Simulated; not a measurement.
# Offsets and T(E) for CdS/MgS, part 2 of 4

Wanted: offsets, T(E) and decay with thickness for CdS/MgS. The lead is CdS zinc blende(111) and the layer set into it MgS zinc blende(111), on a common net of side 4.2 Å (+0.0 % and +4.2 % against typed lattice constants near PBE's). Layer spacings come from each crystal relaxed along the normal on that net, and the joins take bond lengths estimated from both crystals. The first steps treat the bulk crystals alone. PBEsol has lattice constants of its own, so the true strain differs.

PBEsol DFT, plane waves, PAW files (the session's first sound run).

So far. Step 3 (The bulk crystal and its band edges, strain -0.0001 …): The searched edges give 0.876 eV, as on the mesh.

### Step 4. Relaxing along the normal, strain 0.0421, crystal MgS zinc blende(111)

System of this step: MgS. Symmetry: R3m, No. 160, trigonal system. Conventional cell: a = 4.200 Å, b = 4.200 Å, c = 9.582 Å, α = 90.00°, β = 90.00°, γ = 120.00°. Nearest to Mg lie 4 S at 2.40 to 2.55 Å. Nearest to S lie 4 Mg at 2.40 to 2.55 Å. Farther neighbours and most contacts between anions are not listed.

The crystal is held to the common net and relaxed along the normal.

Contents of input.yaml:

```yaml
crystal:
  lattice:
    - [4.2, 0.0, 0.0]
    - [-2.1, 3.6373066959, 0.0]
    - [0.0, 0.0, 9.5820724816]
  atoms:
    - { symbol: Mg, position: [0.0, 0.0, 0.0] }
    - { symbol: S, position: [0.0, 0.0, 0.25] }
    - { symbol: Mg, position: [0.3333333333, 0.6666666667, 0.3333333333] }
    - { symbol: S, position: [0.3333333333, 0.6666666667, 0.5833333333] }
    - { symbol: Mg, position: [0.6666666667, 0.3333333333, 0.6666666667] }
    - { symbol: S, position: [0.6666666667, 0.3333333333, 0.9166666667] }
kpoints:
  mp_grid: { grid: [6, 6, 4] }
scf:
  occupations: { method: fixed }
  max_iter: 120
hamiltonian:
  xc: pbesol
output: {}
relax:
  f_tol: 0.01
  max_steps: 40
  cell: { fix: [a, b, angles] }
```

Started as:

```console
$ dft run input.yaml --threads 4 --pin off --max-ram 10240MiB --backend cpu --events-out ev --progress --plain --runs-dir out
```

Numbers of over 12 decimals in the logs are rounded to 6 here.

The program printed:

```text
[...]
Crystal: 6 atoms, lattice volume = 146.382 Å³
Basis set: ecut = 420 eV, 2823 PW (Γ), exchange–correlation on 60×60×144 points (8 copies of the dense FFT grid, shifted against one another)
Bands: 30, of which v1, the nominal top of the filled ones, is band 24 counted from 1 (23 counted from 0)
Symmetry: 18 space group operations
[...]
k-points: 24 of 144 (time reversal used)
[...]
SCF iter   1: F=—  HF=-8399.022669 eV  |F-HF|=—  |Δ(HF+E_count)|=         —  Δρ=3.24e-3  dr2=2.71e-2  ethr=1.77e-3  ⟨swp⟩=5.0  Hψ=2846  notcnv=0  defer=80
[...]
SCF iter   6: F=-8399.012469 eV  HF=-8399.012469 eV  |F-HF|=1.83e-8  |Δ(HF+E_count)|=   2.76e-6  Δρ=9.33e-6  dr2=8.10e-8  ethr=2.08e-10  ⟨swp⟩=3.0  Hψ=3079  notcnv=0
SCF 1 converged in 6 iterations: F = -8399.012469 eV  dr2 = 8.10e-8
[...]
relax step   1: F+E_penalty+E_count = -8399.01246856 eV  Δ(F+E_penalty+E_count) = +0.000e0 eV  max|allowed force component| = 4.388e-1 eV/Å  Δτ_max = 0.0000 Å  P = -3.484 GPa  Ω = 146.382 Å³  fix = [a, b, alpha, beta, gamma]  reactions: a -5.596, b -5.596 GPa  (6 SCF iters, dr2 threshold 1.00e-7 eV, accepted)
Crystal: 6 atoms, lattice volume = 143.840 Å³
Basis set: ecut = 420 eV, 2749 PW (Γ), exchange–correlation on 60×60×144 points (8 copies of the dense FFT grid, shifted against one another)
[...]
SCF iter   5: F=-8399.062991 eV  HF=-8399.062991 eV  |F-HF|=1.25e-7  |Δ(HF+E_count)|=   1.51e-6  Δρ=9.32e-6  dr2=9.16e-8  ethr=1.25e-9  ⟨swp⟩=4.0  Hψ=2496  notcnv=0
SCF 2 converged in 5 iterations: F = -8399.062991 eV  dr2 = 9.16e-8
relax step   2: F+E_penalty+E_count = -8399.06299110 eV  Δ(F+E_penalty+E_count) = -5.052e-2 eV  max|allowed force component| = 2.103e-1 eV/Å  Δτ_max = 0.0332 Å  P = -3.029 GPa  Ω = 143.840 Å³  energy of the carried Pulay correction = +5.464e-5 eV  fix = [a, b, alpha, beta, gamma]  reactions: a -4.999, b -4.999 GPa  (5 SCF iters, dr2 threshold 6.00e-7 eV, accepted)
Crystal: 6 atoms, lattice volume = 143.580 Å³
[...]
SCF iter   5: F=-8399.075227 eV  HF=-8399.075227 eV  |F-HF|=1.88e-8  |Δ(HF+E_count)|=   4.51e-7  Δρ=7.29e-6  dr2=6.33e-8  ethr=1.25e-9  ⟨swp⟩=4.0  Hψ=2208  notcnv=0
SCF 3 converged in 5 iterations: F = -8399.075227 eV  dr2 = 6.33e-8
relax step   3: F+E_penalty+E_count = -8399.07522742 eV  Δ(F+E_penalty+E_count) = -1.224e-2 eV  max|allowed force component| = 2.586e-2 eV/Å  Δτ_max = 0.0190 Å  P = -3.154 GPa  Ω = 143.580 Å³  energy of the carried Pulay correction = +6.027e-5 eV  fix = [a, b, alpha, beta, gamma]  reactions: a -4.753, b -4.753 GPa  (5 SCF iters, dr2 threshold 6.00e-7 eV, accepted)
[...]
relax step   4: F+E_penalty+E_count = -8399.07549703 eV  Δ(F+E_penalty+E_count) = -2.696e-4 eV  max|allowed force component| = 5.173e-4 eV/Å  Δτ_max = 0.0038 Å  P = -3.125 GPa  Ω = 143.380 Å³  energy of the carried Pulay correction = +6.463e-5 eV  fix = [a, b, alpha, beta, gamma]  reactions: a -4.688, b -4.688 GPa  (5 SCF iters, dr2 threshold 4.18e-8 eV, accepted)
Basis set: ecut = 420 eV, 2749 PW (Γ), exchange–correlation on 60×60×128 points (8 copies of the dense FFT grid, shifted against one another)
[...]
SCF iter   4: F=-8399.075437 eV  HF=-8399.075437 eV  |F-HF|=2.91e-11  |Δ(HF+E_count)|=  9.55e-10  Δρ=1.13e-7  dr2=2.62e-11  ethr=1.00e-12  ⟨swp⟩=4.4  Hψ=2520  notcnv=0
SCF 5 converged in 4 iterations: F = -8399.075437 eV  dr2 = 2.62e-11
relax step   5: F+E_penalty+E_count = -8399.07543666 eV  Δ(F+E_penalty+E_count) = +6.037e-5 eV  max|allowed force component| = 5.265e-4 eV/Å  Δτ_max = 0.0000 Å  P = -3.125 GPa  Ω = 143.380 Å³  fix = [a, b, alpha, beta, gamma]  reactions: a -4.688, b -4.688 GPa  stress off target by 1.45e-3 GPa on what of the cell is left free  SCF on the basis re-selected at this cell (its energy is not comparable with the rows above)  (4 SCF iters)
[...]
SCF converged after 4 iterations
Free energy (F): -8399.075437 eV
[...]
Internal energy: -8399.075437 eV  (E = F + TS)
E sigma→0 (E₀):  -8399.075437 eV
Fermi energy:    2.962117 eV
[...]
--- Forces (eV/Å), atoms counted from 1 ---
  atom   1  Mg     0.00000000     0.00000000    -0.00052557
  atom   2  S     -0.00000000    -0.00000000     0.00052739
  atom   3  Mg     0.00000000     0.00000000    -0.00052557
  atom   4  S     -0.00000000    -0.00000000     0.00052739
  atom   5  Mg     0.00000000     0.00000000    -0.00052557
  atom   6  S     -0.00000000    -0.00000000     0.00052739
  max |Σ_I F_I| component: 5.45e-6 eV/Å
--- Stress (GPa, compression-positive) ---
       -4.688014      -0.000000      -0.000000
        0.000000      -4.688014      -0.000000
       -0.000000      -0.000000       0.001448
  P = ⅓ Tr σ = -3.1249 GPa (-31.249 kbar)
--- Relaxed structure (4 steps of the walk, 4 accepted, 1 SCFs on fresh bases) ---
[...]
cell:  # Å, volume = 143.3797 Å³
    - [4.200000, 0, 0]
    - [-2.100000, 3.637307, 0]
    - [0, 0, 9.385520]
  atoms:
    - { symbol: Mg, position: [-9.869181927107204e-19, 0, -0.00584456] }
    - { symbol: S, position: [9.869181927107202e-19, 0, 0.255845] }
    - { symbol: Mg, position: [0.333333, 0.666667, 0.327489] }
    - { symbol: S, position: [0.333333, 0.666667, 0.589178] }
    - { symbol: Mg, position: [0.666667, 0.333333, 0.660822] }
    - { symbol: S, position: [0.666667, 0.333333, 0.922511] }
```

Wall time 7.2 s (4 threads of Arm Neoverse V2, shared host); peak memory 0.41 GiB.

The steps of the relaxation:

```tsv
step	energy less that of the first step (eV)	largest force component (eV/Å)	pressure (GPa)	volume (Å³)
1	0.0000	0.4388	-3.48	146.38
2	-0.0505	0.2103	-3.03	143.84
3	-0.0628	0.0259	-3.15	143.58
4	-0.0630	0.0005	-3.12	143.38
5*	-0.0630	0.0005	-3.12	143.38
```

Relaxation steps marked * repeat the geometry before them on a plane-wave basis chosen anew for their cell, so energy and pressure can jump there.

Forces are held to the 18 operations that the run works with; a distortion that breaks them can't arise in this run.

```tsv
conventional cell, symmetrised	before	after	change
a (Å)	4.200	4.200	+0.0 %
b (Å)	4.200	4.200	+0.0 %
c (Å)	9.582	9.386	-2.1 %
volume (Å³/atom)	24.40	23.90	-2.1 %
```

The atoms that moved most (Å, as changes of fractional coordinates times the final cell):

```tsv
atom	dx	dy	dz	length
Mg5	0.000	0.000	-0.055	0.055
Mg1	0.000	0.000	-0.055	0.055
S4	0.000	0.000	0.055	0.055
S2	0.000	0.000	0.055	0.055
S6	0.000	0.000	0.055	0.055
Mg3	0.000	0.000	-0.055	0.055
```

The relaxed structure:

```xyz
6
Lattice="4.2000 0.0000 0.0000 -2.1000 3.6373 0.0000 0.0000 0.0000 9.3855" Properties=species:S:1:pos:R:3 pbc="T T T"
Mg    0.0000    0.0000   -0.0549
S     0.0000    0.0000    2.4012
Mg    0.0000    2.4249    3.0737
S     0.0000    2.4249    5.5297
Mg    2.1000    1.2124    6.2022
S     2.1000    1.2124    8.6582
```

Numbers from this step:

- free energy: -8399.0754 eV
- Fermi energy: 2.962 eV
- pressure: -3.125 GPa

The relaxation ends with a largest force component of 5.3e-4 eV/Å.

### Step 5. The bulk crystal and its band edges, strain 0.0421, crystal MgS zinc blende(111)

The band edges of the next crystal.

Contents of input.yaml:

```yaml
crystal:
  lattice:
    - [4.2, 0.0, 0.0]
    - [-2.1, 3.6373066959, 0.0]
    - [0.0, 0.0, 9.3855203172]
  atoms:
    - { symbol: Mg, position: [0.0, 0.0, -0.0058445627] }
    - { symbol: S, position: [0.0, 0.0, 0.2558445627] }
    - { symbol: Mg, position: [0.3333333333, 0.6666666667, 0.3274887706] }
    - { symbol: S, position: [0.3333333333, 0.6666666667, 0.589177896] }
    - { symbol: Mg, position: [0.6666666667, 0.3333333333, 0.660822104] }
    - { symbol: S, position: [0.6666666667, 0.3333333333, 0.9225112294] }
kpoints:
  mp_grid: { grid: [8, 8, 4] }
  band_path: { path: [VBM, CBM], npoints: 24 }
scf:
  occupations: { method: fixed }
  max_iter: 120
hamiltonian:
  xc: pbesol
output:
  eigenvalues: true
checkpoint:
  write: MgS.run
  compress: false
  write_wavefunctions: false
```

The program printed:

```text
[...]
Crystal: 6 atoms, lattice volume = 143.380 Å³
Basis set: ecut = 420 eV, 2749 PW (Γ)
Bands: 30, of which v1, the nominal top of the filled ones, is band 24 counted from 1 (23 counted from 0)
Symmetry: 18 space group operations
[...]
k-points: 35 of 256 (time reversal used)
[...]
SCF iter   1: F=—  HF=-8399.085403 eV  |F-HF|=—  |Δ(HF+E_count)|=         —  Δρ=3.28e-3  dr2=2.69e-2  ethr=1.77e-3  ⟨swp⟩=5.0  Hψ=4200  notcnv=0  defer=116
[...]
SCF iter   6: F=-8399.075947 eV  HF=-8399.075947 eV  |F-HF|=1.69e-10  |Δ(HF+E_count)|=   2.66e-6  Δρ=8.10e-6  dr2=4.32e-8  ethr=2.08e-10  ⟨swp⟩=8.2  Hψ=4679  notcnv=0
SCF 1 converged in 6 iterations: F = -8399.075947 eV  dr2 = 4.32e-8
[...]
SCF converged after 6 iterations
Free energy (F): -8399.075947 eV
[...]
Internal energy: -8399.075947 eV  (E = F + TS)
E sigma→0 (E₀):  -8399.075947 eV
Fermi energy:    2.961934 eV
[...]
--- Band table (eV; the first three rows and the last of 35) ---
  k-point 0: bands = [... 20 lower, 2.2023, 2.5444, 2.5444, 2.9619, 5.6177, 7.1897, 7.1897, 9.9706, ... 2 higher]
  k-point 1: bands = [... 20 lower, 2.3067, 2.5099, 2.5099, 2.5993, 5.9645, 7.0626, 7.1537, 9.7156, ... 2 higher]
  k-point 2: bands = [... 20 lower, 2.4202, 2.4202, 2.4202, 2.4202, 6.6051, 6.6051, 7.1244, 9.6223, ... 2 higher]
  k-point 34: bands = [... 20 lower, 1.5004, 1.8063, 1.8063, 2.2082, 8.0333, 8.0333, 8.6050, 9.0184, ... 2 higher]
```

Wall time 9.5 s (4 threads); peak memory 0.41 GiB; 36 s of CPU time.

This step gave:

* free energy: -8399.0759 eV
* gap on the k-mesh: 2.656 eV
* gap on path: 2.656 eV, by band count; negative where bands overlap

Levels at VBM (eV): -2.54, -2.54, -0.76, -0.76, -0.76, -0.76, -0.42, -0.42, 0.00, 2.66, 4.23, 4.23, 7.01, 7.01, 7.01.

The searched edges give 2.66 eV, as on the mesh.

### Step 6. Transmission through the layer, stack CdS 10 / MgS 2, barrier thickness 3.15 Å

This step: PBEsol DFT, plane waves, PAW files; ballistic transmission by layer matching, the first crystal as both leads.

System of this step: CdS (10) / MgS (2). The cell holds 12 atoms: 6 S, 5 Cd and 1 Mg. Its edges and angles: a = 4.200 Å, b = 4.200 Å, c = 19.644 Å, α = 90.0°, β = 90.0°, γ = 120.0°. Regions: 0: CdS, 10 atoms (5 S and 5 Cd); 1: MgS, 2 atoms (1 S and 1 Mg). The structure's axis is c.

The layer is set into the first crystal, whose middle serves as both leads. T(E) is solved over a window about the lead's gap, at the wavevectors (0, 0).

Contents of input.yaml:

```yaml
crystal:
  lattice:
    - [4.2, 0.0, 0.0]
    - [-2.1, 3.6373066959, 0.0]
    - [0.0, 0.0, 19.6442887014]
  atoms:
    - { symbol: S, position: [0.0, 0.0, 0.0] }
    - { symbol: Cd, position: [0.3333333333, 0.6666666667, 0.0393023311] }
    - { symbol: S, position: [0.3333333333, 0.6666666667, 0.1681484342] }
    - { symbol: Cd, position: [0.6666666667, 0.3333333333, 0.2074507653] }
    - { symbol: S, position: [0.6666666667, 0.3333333333, 0.3362968684] }
    - { symbol: Cd, position: [0.0, 0.0, 0.3755991995] }
    - { symbol: S, position: [0.0, 0.0, 0.5044453026] }
    - { symbol: Cd, position: [0.3333333333, 0.6666666667, 0.5437476337] }
    - { symbol: S, position: [0.3333333333, 0.6666666667, 0.6725937367] }
    - { symbol: Cd, position: [0.6666666667, 0.3333333333, 0.7118960679] }
    - { symbol: S, position: [0.6666666667, 0.3333333333, 0.8395967631] }
    - { symbol: Mg, position: [0.0, 0.0, 0.8738264662] }
kpoints:
  mp_grid: { grid: [8, 8, 1] }
scf:
  occupations: { method: fermi_dirac, width: 0.02585 }
  max_iter: 120
hamiltonian:
  xc: pbesol
output:
  eigenvalues: true
  transmission:
    leads: [[4, 6]]
    kpoints: [[0.0, 0.0]]
    e_range: [-1.94, 2.46]
    de: 0.06
  write_potential: true
  write_density: true
  volumetric_format: npy
```

The program printed:

```text
[...]
Crystal: 12 atoms, lattice volume = 300.100 Å³
Basis set: ecut = 420 eV, 5771 PW (Γ)
Bands: 88, of which v1, the nominal top of the filled ones, is band 73 counted from 1 (72 counted from 0)
Symmetry: 6 space group operations
[...]
k-points: 10 of 64 (time reversal used)
[...]
SCF iter   1: F=—  HF=-48150.783425 eV  |F-HF|=—  |Δ(HF+E_count)|=         —  Δρ=5.08e-3  dr2=1.23e-1  ethr=1.77e-3  ⟨swp⟩=7.2  Hψ=3337  notcnv=0  defer=11
[...]
SCF iter   7: F=-48150.749561 eV  HF=-48150.749561 eV  |F-HF|=6.70e-8  |Δ(HF+E_count)|=   7.71e-7  Δρ=4.67e-6  dr2=9.22e-8  ethr=6.85e-11  ⟨swp⟩=9.1  Hψ=3474  notcnv=0
SCF 1 converged in 7 iterations: F = -48150.749561 eV  dr2 = 9.22e-8
[...]
transmission: 5 of 27 steps passed
transmission: 13 of 27 steps passed
transmission: 21 of 27 steps passed
transmission: 27 of 27 steps passed
SCF converged after 7 iterations
Free energy (F): -48150.749561 eV
[...]
Internal energy: -48150.749561 eV  (E = F + TS)
E sigma→0 (E₀):  -48150.749561 eV
Fermi energy:    6.627770 eV
[...]
--- Band table (eV; the first three rows and the last of 10) ---
  k-point 0: bands = [... 69 lower, 5.8239, 5.9973, 5.9973, 6.0734, 7.1771, 8.2221, 8.3384, 8.7347, ... 11 higher]
  k-point 1: bands = [... 69 lower, 5.5731, 5.7388, 5.8724, 5.9680, 7.9761, 8.6785, 8.8446, 9.3029, ... 11 higher]
  k-point 2: bands = [... 69 lower, 5.3340, 5.4264, 5.6109, 5.6539, 8.9343, 9.1942, 9.6019, 9.8813, ... 11 higher]
  k-point 9: bands = [... 69 lower, 4.6765, 4.9223, 4.9727, 4.9943, 10.2718, 10.4568, 10.5541, 10.7190, ... 11 higher]
--- Transmission ---
  basis      : 127 plane waves across, 27 finite elements along
  points     : 1, as listed
  energies   : 74 from -1.940000 to 2.440000 eV about the Fermi level, 0.060000 eV apart; the leads are filled to 0.000000 eV, and channels, transmission and decay are at -0.020000 eV
  crystal 0  : S1Cd1, at the sites [4, 6], period 3.3032 Å, over 16.52 Å; its Hamiltonian steps by up to 17.3 meV
    offset         : up to 0.0000 Å between an atom of the period and one for which it stands
    channels       : 0.000000e0 a spin
    conductance    : none, the energies end too early or step too widely for 300 K: set another output.transmission.e_range or a lower de, or, where they end at an eighth of basis.ecutwfc, a higher one
    slowest decay  : 0.0780 /Å at (0.0000, 0.0000)
  junction   : crystal 0 to crystal 0, 9.03 to 25.37 Å
    transmission   : 0.000000e0 a spin
[...]
```

It took 9.8 s on 4 threads; peak memory 0.85 GiB; 37 s of CPU time.

This step gave:

```yaml
free_energy: -48150.7496 eV
fermi_energy: 6.628 eV
potential_step_in_the_lower_lead: 17.3 meV
slowest_decay_in_the_lead_at_its_filling_level: 0.078 Å⁻¹
```

One spin. The transmission, mean over the listed wavevectors by energy, zero at the Fermi level:

```tsv
energy (eV)	transmission, mean over the listed wavevectors
-1.820	0.723
-1.580	0.734
-1.400	0.743
-1.220	0.920
-1.040	0.995
-0.980	0.990
-0.800	0.913
-0.620	0.752
-0.380	0
-0.200	0
-0.020	0
0.220	0
0.400	0
0.580	0.630
0.820	0.769
1.000	0.812
1.180	0.841
1.420	0.869
1.600	0.885
1.780	0.899
2.020	0.917
2.200	0
2.380	0
```

Lower lead, k parallel (0, 0); values up to 1.5 1/Å, a degenerate pair printed once or twice; energies at which all values exceed this have no row. The Im kz of the slowest decaying states by energy, zero at the Fermi level:

```tsv
energy (eV)	decay 1 (Å⁻¹)	decay 2 (Å⁻¹)	decay 3 (Å⁻¹)	decay 4 (Å⁻¹)
-1.7600	0.434	1.04	1.20	-
-1.5200	0.287	1.05	1.18	-
-1.2800	1.05	1.15	-	-
-0.9800	1.07	1.11	-	-
-0.7400	1.07	1.08	1.43	-
-0.5000	0.177	1.04	1.09	1.38
-0.2600	0.0646	0.332	0.999	1.11
-0.0200	0.0780	0.415	0.958	1.14
0.2200	0.0659	0.470	0.913	1.17
0.5200	0.518	0.852	1.22	1.23
0.7600	0.545	0.797	1.19	1.30
1.0000	0.564	0.737	1.16	1.42
1.2400	0.578	0.670	1.13	1.41
1.4800	0.588	0.592	1.10	1.41
1.7200	0.495	0.593	1.07	1.40
2.0200	0.286	0.595	1.04	1.40
2.2600	0.207	0.593	1.01	1.39
```

Lower lead, k parallel (0, 0). Table of Re kz of states that move upwards by energy, zero at the Fermi level:

```tsv
energy (eV)	channel 1 (Å⁻¹)	channel 2 (Å⁻¹)	channel 3 (Å⁻¹)
-1.94	-0.314	-	-
-1.82	-0.294	-	-
-1.70	-0.274	-	-
-1.58	-0.253	-	-
-1.46	-0.233	-	-
-1.34	-0.860	-0.860	-0.212
-1.22	-0.676	-0.676	-0.191
-1.10	-0.563	-0.563	-0.169
-0.98	-0.466	-0.466	-0.147
-0.86	-0.371	-0.371	-0.124
-0.74	-0.269	-0.269	-0.0991
-0.62	-0.129	-0.129	-0.0714
-0.50	-0.0344	-	-
-0.38	-	-	-
-0.26	-	-	-
-0.14	-	-	-
-0.02	-	-	-
0.10	-	-	-
0.22	-	-	-
0.28	-	-	-
0.40	-	-	-
0.52	0.0584	-	-
0.64	0.0916	-	-
0.76	0.121	-	-
0.88	0.148	-	-
1.00	0.175	-	-
1.12	0.203	-	-
1.24	0.231	-	-
1.36	0.260	-	-
1.48	0.290	-	-
1.60	0.323	-	-
1.72	0.359	-	-
1.84	0.402	-	-
1.96	0.455	-	-
2.08	0.540	-	-
2.20	-	-	-
2.32	-	-	-
2.44	-	-	-
```

At the listed wavevectors the lead's channels close after -0.50 eV and open again at +0.46 eV (grid energies). At +0.66 eV, 0.2 eV over the upper of these grid energies, the mean transmission is 0.70, and at -0.70 eV it is 0.83. In the worse lead the potential repeats within 17 meV, which the program lets pass.

[end of part 2 of 4]

[Logs are printed without paths, hosts, clocks, repeated set-up lines and the standing remarks that a program may print on its own settings, such as how far it seeks lower states.]

[Hosts, paths, dates, database ids (printed as entryN), source tags and the programs' standing remarks are cut or masked in the printed files.]
